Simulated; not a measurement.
# Simulated STM of Pd(111)-(√3×√3)R30°-Mn surface alloy, part 2 of 2

Aim: Tersoff-Hamann images and vacuum spectra of Pd(111)-(√3×√3)R30°-Mn surface alloy.

Plane-wave DFT, LDA, built-in PAW (the session's first sound run).

So far, work function, upper face (eV): step 2 (relaxation) 5.24; step 3 (band densities for the images) 5.25.

## 4. Another functional: hamiltonian.xc = "r2scan"

This step: plane-wave DFT, r2SCAN, built-in PAW; Tersoff-Hamann images, but for the change named below.

The geometry is kept and the functional is r2SCAN; other changes against the main runs: but for the change named below files and cutoff 420 → 500.

Input file input.yaml:

```yaml
crystal:
  lattice:
    - [4.7642575497, 0.0, 0.0]
    - [2.3821287749, 4.1259680682, 0.0]
    - [0.0, 0.0, 24.0376776414]
  atoms:
    - { symbol: Pd, position: [0.0, 0.0, 0.3536115313] }
    - { symbol: Pd, position: [0.3333333333, 0.3333333333, 0.3536115313] }
    - { symbol: Pd, position: [0.6666666667, 0.6666666667, 0.3536115313] }
    - { symbol: Pd, position: [1.7e-09, 0.6666666667, 0.4470437081] }
    - { symbol: Pd, position: [0.3333333317, 1.7e-09, 0.4470437081] }
    - { symbol: Pd, position: [0.6666666667, 0.3333333317, 0.4470437081] }
    - { symbol: Pd, position: [-0.0023748733, 0.3357082066, 0.5384554524] }
    - { symbol: Pd, position: [0.3357082066, 0.6666666667, 0.5384554524] }
    - { symbol: Pd, position: [0.6666666667, -0.0023748733, 0.5384554524] }
    - { symbol: Pd, position: [0.0, 0.0, 0.6285845111] }
    - { symbol: Pd, position: [0.3333333333, 0.3333333333, 0.6285845111] }
    - { symbol: Mn, position: [0.6666666667, 0.6666666667, 0.6245912557], spin: 3.5 }
magnetization:
  spin_polarized: true
kpoints:
  mp_grid: { grid: [18, 18, 1] }
hamiltonian:
  xc: r2scan
scf:
  occupations: { method: fermi_dirac, width: 0.05 }
  convergence: { dr2_threshold: 1.0e-09 }
  n_extra_bands: 25
efield:
  axis: 3
  dipole_correction: true
  ramp_position: 0.97
  ramp_width: 0.06
output:
  band_densities: [{ e_range: [-0.5, 0] }, { e_range: [0, 0.5] }]
  write_potential: true
  write_density: true
  volumetric_format: npy
```

Launch:

```console
$ dft run input.yaml --threads 8 --pin off --max-ram 12288MiB --backend cpu --events-out ev --progress --plain --runs-dir out
```

Run time: 13 min. Hardware: 8 threads of Arm Neoverse V1, shared host; peak memory 8 GiB.

Numbers from this step:

| Item | Value |
| --- | --- |
| energy at zero smearing | -80744.6786 eV |
| total moment | 8.242 μB |
| work function, upper face | 4.794 eV |
| work function, lower face | 5.216 eV |
| dipole along the normal | 0.04587 e·Å |
| decay constant at -0.5 V | 1.210 Å⁻¹ |
| decay constant at +0.5 V | 1.139 Å⁻¹ |
| step between the vacuum levels | -0.4222 eV |

Tip height over the top atom over a1 and a2. Constant current at the density 1.782e-04 e/Å^3, sample bias -0.5 V.

Values in Å, 12 rows by 16 columns, each cell a mean:
```
3.10 3.10 3.08 3.05 3.02 2.98 2.95 2.92 2.91 2.90 2.91 2.93 2.96 3.00 3.05 3.08
3.07 3.08 3.07 3.05 3.01 2.97 2.93 2.90 2.87 2.86 2.86 2.88 2.91 2.96 3.00 3.04
3.03 3.04 3.05 3.03 3.00 2.97 2.92 2.88 2.85 2.83 2.82 2.83 2.86 2.90 2.94 2.99
3.00 3.02 3.03 3.03 3.01 2.97 2.93 2.89 2.85 2.82 2.81 2.81 2.83 2.86 2.91 2.95
2.97 3.01 3.03 3.04 3.03 3.01 2.97 2.93 2.89 2.85 2.83 2.82 2.82 2.84 2.88 2.92
2.96 3.01 3.04 3.06 3.06 3.05 3.02 2.99 2.94 2.90 2.87 2.85 2.84 2.85 2.87 2.91
2.96 3.00 3.04 3.08 3.09 3.09 3.08 3.05 3.01 2.97 2.94 2.91 2.90 2.89 2.90 2.92
2.97 3.00 3.04 3.07 3.10 3.11 3.10 3.08 3.05 3.02 2.99 2.97 2.95 2.94 2.94 2.95
3.00 3.01 3.03 3.05 3.08 3.09 3.10 3.09 3.07 3.05 3.03 3.02 3.01 3.01 3.01 3.00
3.04 3.03 3.03 3.04 3.05 3.07 3.07 3.07 3.06 3.05 3.03 3.03 3.04 3.05 3.06 3.05
3.09 3.07 3.05 3.04 3.03 3.02 3.02 3.02 3.02 3.01 3.01 3.02 3.04 3.07 3.09 3.09
3.11 3.10 3.07 3.05 3.02 3.00 2.98 2.98 2.97 2.97 2.97 2.99 3.02 3.05 3.08 3.10
```
Columns: a1 from 0 to 0.944; rows upwards: a2 from 0 to 0.944.

Tip height over the top atom over a1 and a2. Constant current at the density 1.721e-04 e/Å^3, sample bias -0.5 V, tip polarisation 0.4 along the up spin.

Ten even steps from '_' (2.82 Å) to '@' (3.11 Å):
```
@@@@@@%%##**++==----------==++##%%@@
@@@@@@%%##**==----::::::::--==++##%%
%%%%%%%%##++==--::........::--==**##
########**++==--::..______..::--==**
**######**++==--::..________..::--++
++**####****==--::..__________..--==
++**######**++==--::..________..::--
==**########**++==--::..______..::--
==**##%%%%%%%%##++==--::........::--
==++##%%@@@@@@%%##**==----::::::::--
==++##%%@@@@@@@@%%##**++==----------
==++**%%@@@@@@@@@@%%##**++++========
++****##%%@@@@@@@@%%####********++++
******####%%@@@@@@%%################
%%##########%%%%%%%%##########%%%%%%
@@%%################******####%%@@@@
@@@@%%####********++++++****##%%@@@@
@@@@@@%%##**++++==========++**%%@@@@
```
Columns: a1 from 0 to 0.944; rows upwards: a2 from 0 to 0.944.

Tip height over the top atom over a1 and a2. Constant current at the density 2.093e-04 e/Å^3, sample bias +0.5 V.

Ten even steps from '0' (2.90 Å) to '9' (3.06 Å):
```
999876543333456789
999876433222234678
888876432111123467
788876432100012346
677776532100001235
567776542100000134
567777653210000123
467888764321000123
467888876432111123
467899987643322223
567899998765433334
567899999876554445
667889999887666666
777788999887777777
887778888887778888
988777777777778899
998876666666678899
999876554445567899
```
Columns: a1 from 0 to 0.944; rows upwards: a2 from 0 to 0.944.

Tip height over the top atom over a1 and a2. Constant current at the density 2.000e-04 e/Å^3, sample bias +0.5 V, tip polarisation 0.4 along the up spin.

Ten even steps from '_' (2.93 Å) to '@' (3.06 Å):
```
@@@@@@%%**++==--::::::::--==++**%%@@
%%@@%%%%**++==::::......::::==++**%%
##%%%%##**++==::....____....::==++**
**######**++==::..__________..::==++
++**####**++==::..____________..::==
==++******++==--::..__________..::--
==++**####**++==::..____________..::
==++**######**++==::..__________..::
==++**##%%%%##**++==::....____....::
==++**%%%%@@%%%%**++==::::......::::
==++**%%@@@@@@@@%%**++==--::::::::--
==++**##%%@@@@@@%%##**++============
++++**##%%@@@@@@@@%%##**++++++++++++
******####%%%%@@%%%%####************
######**######%%%%######**######%%%%
%%%%####******************####%%%%@@
@@@@%%##**++++++++++++++++**##%%@@@@
@@@@%%##**++==============++**##%%@@
```
Columns: a1 from 0 to 0.944; rows upwards: a2 from 0 to 0.944.

Site moment by atom:

```tsv
atom	site moment (μB)
Pd1	0.35
Pd2	0.35
Pd3	0.32
Pd4	0.45
Pd5	0.45
Pd6	0.45
Pd7	0.37
Pd8	0.37
Pd9	0.37
Pd10	0.20
Pd11	0.20
Mn12	4.20
```

The work function comes to 4.79 eV, -0.46 eV from the first level.

## 5. Another functional: hamiltonian.xc = "rpbe"

This step: plane-wave DFT, RPBE, built-in PAW; Tersoff-Hamann images, but for the change named below.

The geometry is kept and the functional is RPBE; other changes against the main runs: but for the change named below files.

input.yaml: that of step 4 with these lines changed.

```diff
@@ -23,3 +23,3 @@
 hamiltonian:
-  xc: r2scan
+  xc: rpbe
 scf:
```

Elapsed: 3.2 min, on 8 threads; peak memory 5.7 GiB; 24 min of CPU time.

Numbers from this step:

* energy at zero smearing: -80687.3663 eV
* total moment: 4.179 μB
* work function, upper face: 4.672 eV
* work function, lower face: 5.057 eV
* dipole along the normal: 0.04180 e·Å
* decay constant at -0.5 V: 1.155 Å⁻¹
* decay constant at +0.5 V: 1.075 Å⁻¹
* step between the vacuum levels: -0.3848 eV

Tip height over the top atom over a1 and a2. Constant current at the density 2.119e-04 e/Å^3, sample bias -0.5 V.

Values in Å, 16 rows by 16 columns:
```
3.11 3.11 3.09 3.06 3.02 2.98 2.94 2.92 2.91 2.90 2.91 2.93 2.97 3.01 3.06 3.09
3.09 3.10 3.08 3.06 3.02 2.97 2.93 2.90 2.87 2.86 2.86 2.88 2.92 2.97 3.02 3.06
3.05 3.07 3.07 3.05 3.01 2.97 2.92 2.88 2.85 2.83 2.83 2.84 2.87 2.92 2.97 3.02
3.02 3.04 3.05 3.04 3.01 2.97 2.92 2.87 2.84 2.82 2.81 2.81 2.84 2.88 2.93 2.98
2.99 3.02 3.04 3.03 3.01 2.98 2.93 2.88 2.84 2.81 2.80 2.80 2.82 2.85 2.90 2.94
2.97 3.01 3.03 3.04 3.03 3.00 2.96 2.91 2.86 2.83 2.81 2.80 2.81 2.83 2.87 2.92
2.96 3.01 3.04 3.06 3.05 3.03 3.00 2.95 2.90 2.86 2.83 2.82 2.81 2.83 2.86 2.91
2.95 3.00 3.04 3.07 3.08 3.07 3.04 3.00 2.95 2.91 2.87 2.85 2.84 2.84 2.86 2.90
2.95 3.00 3.05 3.08 3.10 3.10 3.08 3.05 3.00 2.96 2.92 2.90 2.88 2.87 2.88 2.91
2.96 3.00 3.04 3.08 3.11 3.11 3.11 3.08 3.04 3.01 2.97 2.94 2.93 2.92 2.92 2.93
2.98 3.00 3.03 3.07 3.10 3.11 3.11 3.10 3.07 3.04 3.01 2.99 2.98 2.97 2.97 2.97
3.01 3.01 3.03 3.05 3.08 3.10 3.11 3.10 3.08 3.06 3.03 3.02 3.02 3.02 3.02 3.01
3.05 3.04 3.03 3.04 3.06 3.07 3.08 3.08 3.07 3.05 3.04 3.04 3.04 3.05 3.06 3.06
3.08 3.07 3.05 3.04 3.03 3.04 3.04 3.05 3.04 3.03 3.03 3.03 3.05 3.07 3.09 3.09
3.11 3.10 3.07 3.04 3.02 3.01 3.01 3.00 3.00 3.00 3.00 3.01 3.04 3.07 3.10 3.11
3.12 3.11 3.09 3.05 3.02 2.99 2.97 2.96 2.95 2.95 2.96 2.98 3.01 3.05 3.08 3.11
```
Columns: a1 from 0 to 0.938; rows upwards: a2 from 0 to 0.938.

Tip height over the top atom over a1 and a2. Constant current at the density 1.999e-04 e/Å^3, sample bias -0.5 V, tip polarisation 0.4 along the up spin.

Ten even steps from '0' (2.82 Å) to '9' (3.12 Å):
```
9997653322234679
8987643211123467
7887643110001346
6777643100000135
5676643200000123
4667654210000013
4577765421000012
4578887542110012
4578998754321122
4578999875433333
4568999987655444
6667899987666666
7767788887777777
8877677776667889
9987665555567899
9987654444446789
```
Columns: a1 from 0 to 0.938; rows upwards: a2 from 0 to 0.938.

Tip height over the top atom over a1 and a2. Constant current at the density 2.204e-04 e/Å^3, sample bias +0.5 V.

Values in Å, 16 rows by 16 columns:
```
3.08 3.08 3.06 3.04 3.01 2.98 2.96 2.95 2.94 2.94 2.94 2.96 2.98 3.01 3.04 3.06
3.06 3.07 3.06 3.04 3.01 2.98 2.95 2.93 2.92 2.91 2.91 2.93 2.95 2.98 3.01 3.04
3.04 3.05 3.05 3.04 3.01 2.98 2.95 2.92 2.90 2.89 2.89 2.90 2.92 2.95 2.98 3.01
3.01 3.03 3.04 3.03 3.01 2.98 2.95 2.92 2.89 2.88 2.87 2.88 2.89 2.92 2.95 2.98
2.99 3.02 3.03 3.03 3.02 2.99 2.96 2.93 2.90 2.88 2.87 2.87 2.88 2.90 2.93 2.96
2.98 3.01 3.03 3.03 3.02 3.00 2.98 2.94 2.91 2.89 2.87 2.87 2.87 2.89 2.92 2.95
2.97 3.00 3.03 3.04 3.04 3.03 3.00 2.97 2.94 2.91 2.89 2.88 2.88 2.89 2.91 2.94
2.97 3.00 3.03 3.05 3.06 3.05 3.03 3.00 2.97 2.94 2.92 2.90 2.89 2.90 2.91 2.94
2.97 3.00 3.03 3.06 3.07 3.07 3.06 3.03 3.00 2.97 2.95 2.93 2.92 2.92 2.93 2.94
2.98 3.00 3.03 3.06 3.07 3.08 3.07 3.06 3.03 3.00 2.98 2.96 2.95 2.95 2.95 2.96
2.99 3.00 3.03 3.05 3.07 3.08 3.08 3.07 3.05 3.03 3.01 2.99 2.98 2.98 2.98 2.98
3.01 3.02 3.02 3.04 3.06 3.07 3.07 3.07 3.06 3.04 3.03 3.02 3.01 3.01 3.01 3.01
3.04 3.03 3.03 3.03 3.04 3.05 3.06 3.06 3.05 3.04 3.03 3.03 3.03 3.04 3.04 3.04
3.06 3.05 3.04 3.03 3.03 3.03 3.03 3.03 3.03 3.03 3.02 3.03 3.04 3.05 3.06 3.06
3.08 3.07 3.05 3.03 3.02 3.01 3.00 3.00 3.00 3.00 3.00 3.02 3.03 3.05 3.07 3.08
3.08 3.08 3.06 3.04 3.01 2.99 2.98 2.97 2.97 2.97 2.98 2.99 3.01 3.04 3.06 3.08
```
Columns: a1 from 0 to 0.938; rows upwards: a2 from 0 to 0.938.

Tip height over the top atom over a1 and a2. Constant current at the density 2.099e-04 e/Å^3, sample bias +0.5 V, tip polarisation 0.4 along the up spin.

Ten even steps from '0' (2.91 Å) to '9' (3.07 Å):
```
9987643322234678
8987643211123467
7887643110011346
6777643100000134
5666643210000123
4567654210000013
4567765421000012
4578887542110112
4578998754321122
4578999875433333
4568999986554444
6667899987666666
7767788887767777
8876667776667888
9987655555567899
9987654444446789
```
Columns: a1 from 0 to 0.938; rows upwards: a2 from 0 to 0.938.

Site moment by atom:

```tsv
atom	site moment (μB)
Pd1	-0.07
Pd2	-0.07
Pd3	-0.10
Pd4	-0.09
Pd5	-0.09
Pd6	-0.09
Pd7	0.08
Pd8	0.08
Pd9	0.08
Pd10	0.08
Pd11	0.08
Mn12	3.98
```

The work function comes to 4.67 eV, -0.58 eV from the first level.

## 6. Varying the input

This step: plane-wave DFT, LDA, built-in PAW; Tersoff-Hamann images.

A run with a changed input: it repeats the earlier run that gave the images with kpoints.mp_grid.grid from [18, 18, 1] to [4, 4, 1]; its output block differs too.

input.yaml: that of step 5 with these lines changed.

```diff
@@ -21,5 +21,5 @@
 kpoints:
-  mp_grid: { grid: [18, 18, 1] }
+  mp_grid: { grid: [4, 4, 1] }
 hamiltonian:
-  xc: rpbe
+  xc: lda
 scf:
```

Run time: 21 s. Hardware: 8 threads; peak memory 2.1 GiB; 2.3 min of CPU time.

```tsv
quantity	this run	earlier run	difference
work function, upper face (eV)	5.250	5.253	-0.0033
work function, lower face (eV)	5.671	5.669	0.0018
dipole along the normal (e·Å)	0.04569	0.04514	5.5e-4
total moment (μB)	4.077	4.242	-0.17
decay constant at -0.5 V (Å⁻¹)	1.330	1.247	0.083
corrugation at -0.5 V, setpoint from 3 Å (Å)	0.3207	0.2740	0.047
corrugation at -0.5 V, setpoint from 3 Å, polarised tip (Å)	0.3048	0.2651	0.040
decay constant at +0.5 V (Å⁻¹)	1.135	1.173	-0.038
corrugation at +0.5 V, setpoint from 3 Å (Å)	0.1667	0.2058	-0.039
```

What moves beyond 0.01 in its unit (for the dipole 0.5 % and 5e-5 e·Å, for corrugations under 0.1 Å a tenth of their size): decay constant at -0.5 V (+0.0831 Å⁻¹), total moment (-0.165 μB), corrugation at -0.5 V, setpoint from 3 Å (+0.0468 Å), corrugation at -0.5 V, setpoint from 3 Å, polarised tip (+0.0396 Å) and corrugation at +0.5 V, setpoint from 3 Å (-0.0391 Å), among others.

The change shows in the results, which are not taken further.

## 7. The same run with other settings

Another changed input: it repeats the earlier run that gave the images with scf.convergence.dr2_threshold from 1e-09 to 0.0001; its output block differs too.

input.yaml: that of step 6 with these lines changed.

```diff
@@ -21,3 +21,3 @@
 kpoints:
-  mp_grid: { grid: [4, 4, 1] }
+  mp_grid: { grid: [18, 18, 1] }
 hamiltonian:
@@ -26,3 +26,3 @@
   occupations: { method: fermi_dirac, width: 0.05 }
-  convergence: { dr2_threshold: 1.0e-09 }
+  convergence: { dr2_threshold: 0.0001 }
   n_extra_bands: 25
```

Wall time 6.1 min (8 threads); peak memory 5.7 GiB.

```tsv
quantity	this run	earlier run	difference
work function, upper face (eV)	5.254	5.253	5.7e-4
work function, lower face (eV)	5.669	5.669	-4.3e-4
dipole along the normal (e·Å)	0.04503	0.04514	-1.1e-4
total moment (μB)	4.243	4.242	9.7e-4
decay constant at -0.5 V (Å⁻¹)	1.247	1.247	-9.5e-6
corrugation at -0.5 V, setpoint from 3 Å (Å)	0.2740	0.2740	4.0e-6
corrugation at -0.5 V, setpoint from 3 Å, polarised tip (Å)	0.2651	0.2651	6.9e-6
decay constant at +0.5 V (Å⁻¹)	1.173	1.173	1.2e-6
corrugation at +0.5 V, setpoint from 3 Å (Å)	0.2058	0.2058	5.6e-6
```

Nothing in the table moves by 0.01 in its unit (for the dipole 0.5 % and 5e-5 e·Å). The run took 31 SCF cycles against 21.

The change did no harm here.

## 8. What came out

```yaml
work_function: 5.25 eV
filled_states_sample_bias_minus_0p1_v_setpoint_the_mean_density_at_3_a: corrugation 0.23 Å, highest over Pd
filled_states_sample_bias_minus_0p1_v_setpoint_the_mean_density_at_5_a: corrugation 0.082 Å, highest over Pd
filled_states_sample_bias_minus_0p5_v_setpoint_the_mean_density_at_3_a: corrugation 0.27 Å, highest over Pd
filled_states_sample_bias_minus_0p5_v_setpoint_the_mean_density_at_5_a: corrugation 0.095 Å, highest over Pd
filled_states_sample_bias_minus_1_v_setpoint_the_mean_density_at_3_a: corrugation 0.23 Å, highest over Pd
filled_states_sample_bias_minus_1_v_setpoint_the_mean_density_at_5_a: corrugation 0.088 Å, highest over Pd
empty_states_sample_bias_plus_0p1_v_setpoint_the_mean_density_at_3_a: corrugation 0.26 Å, highest over Pd
empty_states_sample_bias_plus_0p1_v_setpoint_the_mean_density_at_5_a: corrugation 0.10 Å, highest over Pd
empty_states_sample_bias_plus_0p5_v_setpoint_the_mean_density_at_3_a: corrugation 0.21 Å, highest over Pd
empty_states_sample_bias_plus_0p5_v_setpoint_the_mean_density_at_5_a: corrugation 0.072 Å, highest over Pd
empty_states_sample_bias_plus_1_v_setpoint_the_mean_density_at_3_a: corrugation 0.22 Å, highest over Pd
empty_states_sample_bias_plus_1_v_setpoint_the_mean_density_at_5_a: corrugation 0.082 Å, highest over Pd
```

In words: The bright spots lie over Pd in the filled states and over Pd in the empty states, with corrugations from 0.072 to 0.27 Å. Between 3 and 5 Å the density falls as exp(−2κz) with κ from 1.13 to 1.28 Å⁻¹, so the current drops by a factor of 9.7 to 13 per ångström. A spin-polarised tip changes the corrugation; over all biases run the largest change is from 0.22 to 0.16 Å. Windows of 0.1 eV or less hold few states of the mesh, so their images are sensitive to sampling. The Tersoff-Hamann model takes an s-wave tip and leaves out forces between tip and sample. The in-plane cell was held at the value typed in, not relaxed. The magnetic order is the one reached from the typed start; other orders were not compared. Spin-orbit coupling is left out, which matters for the bands of elements this heavy.

[Logs are printed without paths, hosts, clocks, repeated set-up lines and the standing remarks that a program may print on its own settings, such as how far it seeks lower states.]

[Hosts, paths, dates, database ids (printed as entryN), source tags and the programs' standing remarks are cut or masked in the printed files.]
